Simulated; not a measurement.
## Screened interactions in MnS2 (1T sheet)

Aim: U, U′ and J for the Mn t2g shell of MnS2 (1T sheet).

Main program and level: unnamed code; non-magnetic LDA, then constrained RPA, plane waves, PAW.

## Step 1: Starting point

The cell holds 3 atoms: 1 Mn and 2 S. Cell: a = 2.984 Å, b = 2.984 Å, c = 29.382 Å, α = 90.0°, β = 90.0°, γ = 120.0°. Vacuum lies along c.

The structure was relaxed with LDA. The structure was generated from a model, not taken from a measurement. The runs that relaxed it are not among those shown. The program's search for lower electronic states was switched off, so nothing shows that the state found is the lowest. The default PAW set here is soft_2. Its files were made with PBE. The Coulomb interaction is cut off across the vacuum.

## Step 2: LDA bands and orbital weights

This step: DFT, LDA, plane waves, PAW.

input.yaml reads:

```yaml
crystal:
  lattice:
    - [0.0, 2.10986526, 2.10986526]
    - [2.10986526, -2.10986526, 0.0]
    - [16.96351674, 16.96351674, -16.96351674]
  atoms:
    - { symbol: Mn, position: [0.0, 0.0, 0.3197713847] }
    - { symbol: S, position: [0.3333333333, 0.6666666667, 0.3681045592] }
    - { symbol: S, position: [0.6666666667, 0.3333333333, 0.2714382102] }
  periodic: [true, true, false]
kpoints:
  mp_grid: { grid: [12, 12, 1] }
  band_path:
    path:
      - [0.0, 0.0, 0.0]
      - [0.5, 0.0, 0.0]
      - [0.33333333, 0.33333333, 0.0]
      - [0.0, 0.0, 0.0]
    npoints: 10
hamiltonian:
  xc: lda
scf:
  occupations: { method: gaussian, width: 0.08 }
  n_extra_bands: 19
  max_iter: 150
  lower_state_search: "off"
output:
  eigenvalues: true
  forces: true
  stress: true
  fatbands: true
  write_density: true
  write_potential: true
  elf: true
  volumetric_format: npy
```

Launch:

```sh
$ dft run input.yaml --threads 4 --pin off --max-ram 14745MiB --backend cpu --events-out ev --progress --plain --runs-dir out
```

Numbers of over 12 decimals in the logs are rounded to 6 here.

The program printed:

```text
scf.n_extra_bands = 19 over 14 filled bands (N_el = 27.0): the run solves 33 bands
Engine: dft, aarch64-unknown-linux-gnu
Pseudopotentials: kind: paw
Pseudopotential: Mn, paw, valence charge 15, recommended cutoff 420 eV (normal), Mn.paw
Pseudopotential: S, paw, valence charge 6, recommended cutoff 420 eV (normal), S.paw
Functional definition: SPW92
  exchange = slater_x
  correlation = pw_c
Crystal: 3 atoms, lattice volume = 226.541 Å³
Basis set: ecut = 420 eV, 4311 PW (Γ)
Bands: 33, of which v1, the nominal top of the filled ones, is band 14 counted from 1 (13 counted from 0)
Symmetry: 12 space group operations
Space group: P-3m1 (ITA 164), of the structure as read, at distance tolerance 6.1e-5 Å
k-points: 19 of 144
Non-local potential: Mn, projectors of the file, l = 0: 3, l = 1: 2, l = 2: 3, l = 3: 1
Non-local potential: S, projectors of the file, l = 0: 2, l = 1: 2, l = 2: 2
PAW form: soft (Blöchl's): semilocal exchange-correlation on the pseudo side does not see the compensation charge
PAW frozen core: Mn, regenerated for the run's functional, and the local potential with it (the file was generated under x = pbe(κ = 0.804, μ = 0.219515), c = pbe(β = 0.066725))
PAW frozen core: S, regenerated for the run's functional, and the local potential with it (the file was generated under x = pbe(κ = 0.804, μ = 0.219515), c = pbe(β = 0.066725))
PAW one-centre angular grid: Mn, 590 points (default); XC on 64 Gauss nodes
PAW one-centre angular grid: S, 110 points (default); XC on 64 Gauss nodes
Initial density: superposition of atomic densities (neutral atoms: chi_scale 0, normalization atom), corrected by the library's trained network
Initial wavefunctions: pseudopotential atomic-orbital guess
Functional: x = slater, c = lda
SCF iter   1: F=—  HF=-5581.539968 eV  |F-HF|=—  |Δ(HF+E_count)|=         —  Δρ=9.30e-3  dr2=2.23e-1  ethr=1.77e-3  ⟨swp⟩=12.1  Hψ=5276  notcnv=0  defer=150
preconditioner: auto → LDOS  [metal: Δε(μ)=0.057 eV  Ē_g=14.023 eV  σ=0.080 eV  W_gap=0.36  n_scr=16 (ndim 8)  ℏωp=10.8 eV  f_vac=0.769  D(μ)=5.87/eV (n_scr^D=20)  β→1.0]
SCF iter   2: F=—  HF=-5581.524551 eV  |F-HF|=—  |Δ(HF+E_count)|=   1.54e-2  Δρ=7.57e-3  dr2=1.00e-1  ethr=8.24e-4  ⟨swp⟩=2.7  Hψ=969  notcnv=0  defer=249
SCF iter   3: F=—  HF=-5581.518854 eV  |F-HF|=—  |Δ(HF+E_count)|=   5.70e-3  Δρ=4.49e-3  dr2=2.99e-2  ethr=3.71e-4  ⟨swp⟩=2.2  Hψ=510  notcnv=0  defer=249
SCF iter   4: F=—  HF=-5581.516875 eV  |F-HF|=—  |Δ(HF+E_count)|=   1.98e-3  Δρ=1.02e-3  dr2=2.65e-3  ethr=1.11e-4  ⟨swp⟩=2.1  Hψ=506  notcnv=0  defer=249
SCF iter   5: F=—  HF=-5581.518968 eV  |F-HF|=—  |Δ(HF+E_count)|=   2.09e-3  Δρ=4.73e-4  dr2=3.95e-4  ethr=9.81e-6  ⟨swp⟩=3.1  Hψ=754  notcnv=0  defer=249
SCF iter   6: F=—  HF=-5581.519181 eV  |F-HF|=—  |Δ(HF+E_count)|=   2.13e-4  Δρ=8.73e-5  dr2=3.40e-5  ethr=1.46e-6  ⟨swp⟩=2.9  Hψ=768  notcnv=0  defer=249
SCF iter   7: F=—  HF=-5581.519159 eV  |F-HF|=—  |Δ(HF+E_count)|=   2.23e-5  Δρ=6.24e-5  dr2=4.24e-6  ethr=1.26e-7  ⟨swp⟩=2.9  Hψ=850  notcnv=0  defer=249
SCF iter   8: F=—  HF=-5581.519160 eV  |F-HF|=—  |Δ(HF+E_count)|=   1.05e-6  Δρ=1.97e-5  dr2=1.15e-6  ethr=1.57e-8  ⟨swp⟩=3.1  Hψ=731  notcnv=0  defer=249
SCF iter   9: F=-5581.519161 eV  HF=-5581.519161 eV  |F-HF|=3.00e-8  |Δ(HF+E_count)|=   1.14e-6  Δρ=4.27e-6  dr2=4.93e-8  ethr=3.70e-10  ⟨swp⟩=28.8  Hψ=8053  notcnv=0
SCF 1 converged in 9 iterations: F = -5581.519161 eV  dr2 = 4.93e-8
  greatest PAW one-centre occupation: 1.000 electrons in one spin orbital (limit 2), on the Mn atom at site 0 (counted from 0), in its partial waves of l = 1
NSCF: frozen V_eff on 31 k-points
WARN: The output density's exchange-correlation potential varies sharply where the density is thin. Do not read a vacuum level from v_tot or v_xc, or from such a field of the output density. On a cell that repeats whose density bears no net charge and no dipole along the vacuum's axis use v_es (v_loc + v_h of the components); under efield.dipole_correction with no amplitude use v_es + v_field, which holds any externa [...]
SCF converged after 9 iterations
Free energy (F): -5581.519161 eV
Harris-Foulkes:  -5581.519161 eV  (|F-HF|=3.00e-8)
Internal energy: -5581.497889 eV  (E = F + TS)
E sigma→0 (E₀):  -5581.508525 eV
Entropy (-TS):   -0.021272 eV (-7.091 meV/atom)
Fermi energy:    -5.351750 eV
--- Per-component energies (eV) ---
  E_band       = -698.425092
  E_kinetic    = 526.873939
  E_local      = -54797.262813  (includes V_loc(G=0)·N_el)
  E_nonlocal   = 301.846088
  E_hartree    = 26950.470991
  E_xc         = -308.426647
  E_vxc        = -324.687385  (∫ρ·V_xc dr)
  E_paw        = -2377.701196  (= ΣΔE_a)
  E_vpaw       = -306.150920  (= ΣTr[D̂ρ^β])
  E_aug_tail   = -0.000007  (compensation charges beyond the density's cutoff)
  E_ewald      = 24122.011407
  E_core_change = 0.690348  (= ΣΔE_core)
  E_smearing   = -0.021272  (= −TS)
  E_closure    = -0.000000  (closes the sum)
  Σ components = -5581.519161   (vs F -5581.519161, Δ=0.00e0)
--- Forces (eV/Å), atoms counted from 1 ---
  atom   1  Mn     0.00000000     0.00000000     0.00000000
  atom   2  S      0.00806830     0.00806830    -0.00806830
  atom   3  S     -0.00806830    -0.00806830     0.00806830
  max |Σ_I F_I| component: 0.00e0 eV/Å
--- 2D stress c σ (N/m, compression-positive) ---
       -0.008248       0.004124      -0.004124
        0.004124      -0.008248      -0.004124
       -0.004124      -0.004124      -0.008248
  P = ½ c Tr σ = -0.0124 N/m
--- Band table (eV; the first three rows and the last of 19) ---
  k-point 0: bands = [... 10 lower, -6.7029, -6.7029, -6.5480, -4.6114, -4.6114, -2.2196, -2.2196, -0.6623 (-0.6638°), ... 15 higher]
  k-point 1: bands = [... 10 lower, -6.9682, -6.8393, -6.5840, -4.8628, -4.5641, -2.7245, -2.3572, -0.5080 (-0.5094°), ... 15 higher]
  k-point 2: bands = [... 10 lower, -7.4048, -7.0946, -6.6588, -5.1458, -4.5667, -3.5743, -2.6079, -0.0771 (-0.0783°), ... 15 higher]
  k-point 18: bands = [... 10 lower, -8.9069, -8.9069, -5.7017, -5.4028, -5.4028, -3.6047, -3.6047, 1.0503, ... 15 higher]
  ° read free of the cell's end (the report's vacuum.weakly_bound_levels)
```

Wall time 6.9 s (4 threads of Arm Neoverse V1, shared host); peak memory 0.55 GiB.

The column dr2 measures how far the density is from self-consistency, as an energy; F and HF (Harris–Foulkes) agree once it is small.

The electronic bands at the labelled points (eV, zero at the Fermi level):

| point | band 10 | band 11 | band 12 | band 13 | band 14 | band 15 | band 16 | band 17 |
| --- | --- | --- | --- | --- | --- | --- | --- | --- |
| Γ | -2.88 | -1.35 | -1.35 | -1.20 | 0.74 | 0.74 | 3.13 | 3.13 |
| halfway | -3.45 | -2.13 | -1.86 | -1.53 | 0.10 | 0.58 | 1.54 | 2.60 |
| M | -3.79 | -2.97 | -1.92 | -1.47 | -0.18 | 0.25 | 2.57 | 2.67 |
| halfway | -4.20 | -3.46 | -3.09 | -0.78 | -0.01 | 0.12 | 1.49 | 2.50 |
| K | -4.48 | -3.56 | -3.56 | -0.35 | -0.05 | -0.05 | 1.75 | 1.75 |
| halfway | -3.32 | -3.31 | -1.99 | -1.05 | 0.06 | 0.26 | 1.43 | 2.24 |
| Γ | -2.88 | -1.35 | -1.35 | -1.20 | 0.74 | 0.74 | 3.13 | 3.13 |

Of the projections kept (Mn 3d, S 3p), the largest for each band there; the rest of the weight can lie on other orbitals:

| point | band 10 | band 11 | band 12 | band 13 | band 14 | band 15 | band 16 | band 17 |
| --- | --- | --- | --- | --- | --- | --- | --- | --- |
| Γ | S 3p 0.99 | Mn 3d 0.98 | Mn 3d 0.98 | Mn 3d 0.75 | S 3p 0.99 | S 3p 0.99 | S 3p 0.72 | S 3p 0.72 |
| M | Mn 3d 0.60 | S 3p 0.95 | Mn 3d 0.76 | S 3p 0.97 | Mn 3d 1.00 | Mn 3d 0.87 | S 3p 0.60 | Mn 3d 0.45 |
| K | S 3p 0.97 | S 3p 0.59 | S 3p 0.59 | Mn 3d 0.87 | Mn 3d 0.76 | Mn 3d 0.76 | Mn 3d 0.52 | Mn 3d 0.52 |
| Γ | S 3p 0.99 | Mn 3d 0.98 | Mn 3d 0.98 | Mn 3d 0.75 | S 3p 0.99 | S 3p 0.99 | S 3p 0.72 | S 3p 0.72 |

Electrostatic potential energy in the ca plane at fractional y = 0.000, with atoms of Mn within 0.2 Å of it. With pseudopotentials it is smooth inside the atoms' cores, unlike the true potential.

Ten even steps from '0' (-44 eV) to '9' (0 eV), each cell a mean:
```
99999999999999999999983000389999999999999999
99999999999999999999886213688999999999999999
99999999999999999998778777877899999999999999
99999999999999999987668888866789999999999999
99999999999999999987678888876789999999999999
99999999999999999998887545788899999999999999
99999999999999999999884000489999999999999999
99999999999999999999972000289999999999999999
```
Columns run along c (16.0 Å, from fractional 0.02 to 0.57 of the cell; values clipped at the 3rd and 97th percentile), rows up along a (3.0 Å). Atoms in or near the plane, at fractional coordinates: Mn at (0.32, 0.00).

Valence density in the ca plane at fractional y = 0.000, with atoms of Mn within 0.2 Å of it. It is the smooth field of the valence electrons, not physical close to the nuclei.

Ten steps, logarithmic in the rise over the least value, from '0' (0 e/Å³) to '9' (23 e/Å³), each cell a mean:
```
00000000000000000000114797411000000000000000
00000000000000000001122454221100000000000000
00000000000000000012222222222210000000000000
00000000000000000012222111222210000000000000
00000000000000000012222111222210000000000000
00000000000000000011222333222110000000000000
00000000000000000001123676321100000000000000
00000000000000000000115898411000000000000000
```
Columns run along c (16.0 Å, from fractional 0.02 to 0.57 of the cell), rows up along a (3.0 Å). Atoms in or near the plane, at fractional coordinates: Mn at (0.32, 0.00).

## Step 3: Constrained RPA: Mn t2g + anion p, bands v8 to c1, 6×6×1 mesh, medium accuracy

Constrained RPA screens the interaction with every transition except those inside the target bands, which a later many-body model would treat itself.

This step: constrained RPA on LDA, plane waves, PAW.

input.yaml, the sections that differ from step 2:

```yaml
kpoints:
  mp_grid: { grid: [12, 12, 1] }
output:
  crpa:
    kmesh: [6, 6, 1]
    target_bands: [v8, c1]
    projections:
      - { species: Mn, l: d, shell: 3, orbitals: [dxz, dyz, dxy] }
      - { species: S, l: p, shell: 3 }
  local_orbitals:
    kmesh: [12, 12, 1]
    orbitals:
      - { species: Mn, l: d, shell: 3, orbitals: [dxz, dyz, dxy] }
      - { species: S, l: p, shell: 3 }
    window: { bands: [v8, c1] }
    seedname: lo
# crystal, hamiltonian, scf: as in step 2
```

The program printed:

```text
[...]
Crystal: 3 atoms, lattice volume = 226.541 Å³
Basis set: ecut = 420 eV, 4311 PW (Γ)
Bands: 33, of which v1, the nominal top of the filled ones, is band 14 counted from 1 (13 counted from 0)
Symmetry: 12 space group operations
[...]
k-points: 19 of 144
[...]
SCF iter   1: F=—  HF=-5581.539933 eV  |F-HF|=—  |Δ(HF+E_count)|=         —  Δρ=9.30e-3  dr2=2.23e-1  ethr=1.77e-3  ⟨swp⟩=12.1  Hψ=5276  notcnv=0  defer=150
[...]
SCF iter   9: F=-5581.519161 eV  HF=-5581.519161 eV  |F-HF|=2.82e-8  |Δ(HF+E_count)|=   1.11e-6  Δρ=4.32e-6  dr2=5.03e-8  ethr=3.70e-10  ⟨swp⟩=17.8  Hψ=5706  notcnv=0
SCF 1 converged in 9 iterations: F = -5581.519161 eV  dr2 = 5.03e-8
[...]
NSCF: frozen V_eff on 22 k-points
[...]
cRPA screening: q 1/36
cRPA screening: q 2/36
cRPA screening: q 6/36 (q-point 3)
cRPA screening: q 10/36 (q-point 4)
cRPA screening: q 12/36 (q-point 8)
cRPA screening: q 14/36 (q-point 9)
cRPA screening: q 18/36 (q-point 10)
cRPA screening: q 22/36 (q-point 11)
cRPA screening: q 26/36 (q-point 12)
cRPA screening: q 28/36 (q-point 15)
cRPA screening: q 30/36 (q-point 16)
cRPA screening: q 34/36 (q-point 17)
cRPA screening: q 36/36 (q-point 22)
SCF converged after 9 iterations
Free energy (F): -5581.519161 eV
[...]
Internal energy: -5581.497889 eV  (E = F + TS)
E sigma→0 (E₀):  -5581.508525 eV
Entropy (-TS):   -0.021272 eV (-7.091 meV/atom)
Fermi energy:    -5.351746 eV
[...]
--- Band table (eV; the first three rows and the last of 19) ---
  k-point 0: bands = [... 10 lower, -6.7029, -6.7029, -6.5480, -4.6114, -4.6114, -2.2196, -2.2196, -0.6623, ... 15 higher]
  k-point 1: bands = [... 10 lower, -6.9682, -6.8392, -6.5839, -4.8628, -4.5641, -2.7245, -2.3572, -0.5080, ... 15 higher]
  k-point 2: bands = [... 10 lower, -7.4048, -7.0946, -6.6588, -5.1458, -4.5667, -3.5743, -2.6079, -0.0771, ... 15 higher]
  k-point 18: bands = [... 10 lower, -8.9069, -8.9069, -5.7017, -5.4028, -5.4028, -3.6047, -3.6047, 1.0503, ... 15 higher]
  the weakly bound empty levels are not read free of the cell's end (no_gap_told)
--- cRPA (band scheme, projected local orbitals): target bands 7..15 (1-based), 9 Wannier function(s), 6×6×1 mesh, 30 bands' worth read of 35 solved, ecut_chi 136.0 eV, v(q+G=0) probe_charge, pair densities all_electron ---
  χ-basis size per q: N_G = 791..827
  window electrons = 15.0000, filled by tetrahedron_uncorrected; constrained ε̄⁻¹(q = 0, 0) head = 0.579063; min gauge Gram eig = 0.2597
  Kanamori averages over each shell's own Wannier functions (sites counted from 0, functions from 1):
  Each shell's averages of U are screened by what lies outside the whole window alone: parameters of one model of all the shells.
    Site 0, 3D, 3 of 5 d orbitals (Wannier functions 1, 2, 3; wannier90's mr 2, 3, 5):
      screened: U = 4.1960 eV, U' = 3.0837 eV, J = 0.5470 eV
      screened, to within: U = 8.7e-3 eV, U' = 8.7e-3 eV, J = 9.7e-4 eV
      bare: V = 20.0025 eV, V' = 18.5378 eV, J = 0.7233 eV
    Site 1, 3P, 3 of 3 p orbitals (Wannier functions 4, 5, 6; wannier90's mr 1, 2, 3):
      screened: U = 3.6664 eV, U' = 2.8001 eV, J = 0.3332 eV
      screened, to within: U = 6.8e-3 eV, U' = 6.8e-3 eV, J = 7.6e-4 eV
      bare: V = 11.6682 eV, V' = 9.9849 eV, J = 0.5509 eV
    Site 2, 3P, 3 of 3 p orbitals (Wannier functions 7, 8, 9; wannier90's mr 1, 2, 3):
      screened: U = 3.6664 eV, U' = 2.8001 eV, J = 0.3332 eV
      screened, to within: U = 6.8e-3 eV, U' = 6.8e-3 eV, J = 7.6e-4 eV
      bare: V = 11.6682 eV, V' = 9.9849 eV, J = 0.5509 eV
  Hermiticity witness max|P − P†| over intra, direct and exchange elements: 1.33e-14 eV (screened), 1.10e-16 eV (bare)
  Reality witness max|Im| over intra, direct and exchange elements: 5.53e-12 eV (screened), 2.05e-11 eV (bare)
```

It took 4.9 min on 4 threads; peak memory 1.5 GiB.

Numbers from this step:

```yaml
u: 4.196 eV
u_prime_inter_orbital: 3.084 eV
j: 0.5470 eV
bare_v: 20.00 eV
bare_j: 0.7233 eV
stated_bound_on_u: 0.008639 eV
u_over_bare_v: 0.2098
electrons_in_the_window: 15.00
head_of_the_constrained_inverse_dielectric_matrix: 0.5791
least_eigenvalue_of_the_projection_s_overlap: 0.2597
target_functions: 9
bands_in_the_sums: 30
r_m_s_miss_of_the_model_bands: 0.002923 eV
width_of_the_target_bands: 8.330 eV
weight_of_the_projected_orbitals_in_the_window: 0.9535
```

On the Mn t2g shell, screening brings the on-site interaction from 20.0 eV down to U = 4.20 eV.

Kanamori averages over each shell's functions. Crpa shells, by row:

| site | element | shell | orbitals | U (eV) | U' (eV) | J (eV) | bare V (eV) | bare V' (eV) | bare J (eV) | bound on U (eV) |
| --- | --- | --- | --- | --- | --- | --- | --- | --- | --- | --- |
| 1 | Mn | 3D | 3 | 4.196 | 3.084 | 0.547 | 20 | 18.54 | 0.7233 | 0.008639 |
| 2 | S | 3P | 3 | 3.666 | 2.8 | 0.3332 | 11.67 | 9.985 | 0.5509 | 0.006777 |
| 3 | S | 3P | 3 | 3.666 | 2.8 | 0.3332 | 11.67 | 9.985 | 0.5509 | 0.006777 |

Projected local orbitals of the target window. The electronic bands at the labelled points (eV, zero at the Fermi level; # counts the bands kept):

| point | #4 | #5 | #6 | #7 | #8 | #9 |
| --- | --- | --- | --- | --- | --- | --- |
| Γ | -2.88 | -1.35 | -1.35 | -1.20 | 0.74 | 0.74 |
| halfway | -3.45 | -2.13 | -1.86 | -1.53 | 0.10 | 0.58 |
| M | -3.79 | -2.97 | -1.92 | -1.47 | -0.18 | 0.25 |
| halfway | -4.20 | -3.46 | -3.09 | -0.78 | -0.01 | 0.12 |
| K | -4.48 | -3.56 | -3.56 | -0.35 | -0.05 | -0.05 |
| halfway | -3.32 | -3.31 | -1.99 | -1.05 | 0.06 | 0.26 |
| Γ | -2.88 | -1.35 | -1.35 | -1.20 | 0.74 | 0.74 |

The same for Kohn-Sham, solved directly:

| point | #4 | #5 | #6 | #7 | #8 | #9 |
| --- | --- | --- | --- | --- | --- | --- |
| Γ | -2.88 | -1.35 | -1.35 | -1.20 | 0.74 | 0.74 |
| M | -3.79 | -2.97 | -1.92 | -1.47 | -0.18 | 0.25 |
| K | -4.48 | -3.56 | -3.56 | -0.35 | -0.05 | -0.05 |
| Γ | -2.88 | -1.35 | -1.35 | -1.20 | 0.74 | 0.74 |

The first set of electronic bands as a text plot (rows in eV):

```
    0.6 |***********                                     ********
    0.3 |   ******  ****************           **************
   -0.1 |         **    ******************************
   -0.4 |                            **********
   -0.8 |                         ***          *****
   -1.1 |*****                 ***                  *************
   -1.5 |***********    *******                              ****
   -1.8 |   ******************                        *******
   -2.1 |     ******          *                     **
   -2.5 |   ****    **         *                  **     *******
   -2.8 |***          ************             ***    ***       *
   -3.2 |       **                ****       **     **
   -3.5 |*****************         **********     **     ********
   -3.9 |                 ********           *******  ***    ***
   -4.2 |   **    **      ************       *****         **
   -4.6 |     **      ****         ** *******  *******   **
   -4.9 |       **  **               *       **       ***
   -5.3 |         ****                **          ****
   -5.6 |         ******                *  **     *******
   -6.0 |       **      **         ***************       **
   -6.3 |   ****      **  *********     *  ****            **
   -6.7 |***                         ***                     ****
   -7.0 |               **         **
   -7.4 |                 *********
         Γ                   M           K                      Γ
```

Onsite levels, by row:

| orbital | level less Fermi level (eV) |
| --- | --- |
| Mn1 dxz | -1.418 |
| Mn1 dyz | -1.418 |
| Mn1 dxy | -1.418 |
| S2 pz | -3.614 |
| S2 px | -3.614 |
| S2 py | -3.614 |
| S3 pz | -3.614 |
| S3 px | -3.614 |
| S3 py | -3.614 |

Largest distinct elements between sites. Hoppings, by row:

| from | to | cell | distance (Å) | t (eV) |
| --- | --- | --- | --- | --- |
| Mn1 dyz | S2 py | -1 -1 0 | 2.233 | 0.8929 |
| S3 py | S2 py | 1 -1 0 | 4.465 | 0.7702 |
| S2 pz | S2 px | -1 -1 0 | 2.984 | 0.5079 |
| Mn1 dxy | Mn1 dxy | 0 -1 0 | 2.984 | -0.4493 |
| S2 px | S2 px | -1 -1 0 | 2.984 | 0.4248 |
| S3 px | S2 px | 0 0 0 | 3.322 | 0.4074 |
| S2 px | S2 py | 0 -1 0 | 2.984 | -0.271 |
| S3 py | S3 py | 1 1 0 | 2.984 | -0.1281 |
| Mn1 dyz | Mn1 dyz | 0 1 0 | 2.984 | 0.1204 |
| Mn1 dyz | Mn1 dxz | 0 1 0 | 2.984 | -0.1195 |
| Mn1 dxz | S3 py | -2 -1 0 | 3.727 | -0.1083 |
| S2 py | S2 pz | 1 1 0 | 2.984 | 0.0941 |

(Continued in part 2 of 2.)

[Paths, hosts, dates, memory and timing lines, banners, echoed tables and standing remarks are left out of the program output.]

[Logs are printed without paths, hosts, clocks, repeated set-up lines and the standing remarks that a program may print on its own settings, such as how far it seeks lower states.]

[Runs of the session that timed out or met a known fault of the program may be left out.]

[Hosts, paths, dates, database ids (printed as entryN), source tags and the programs' standing remarks are cut or masked in the printed files.]
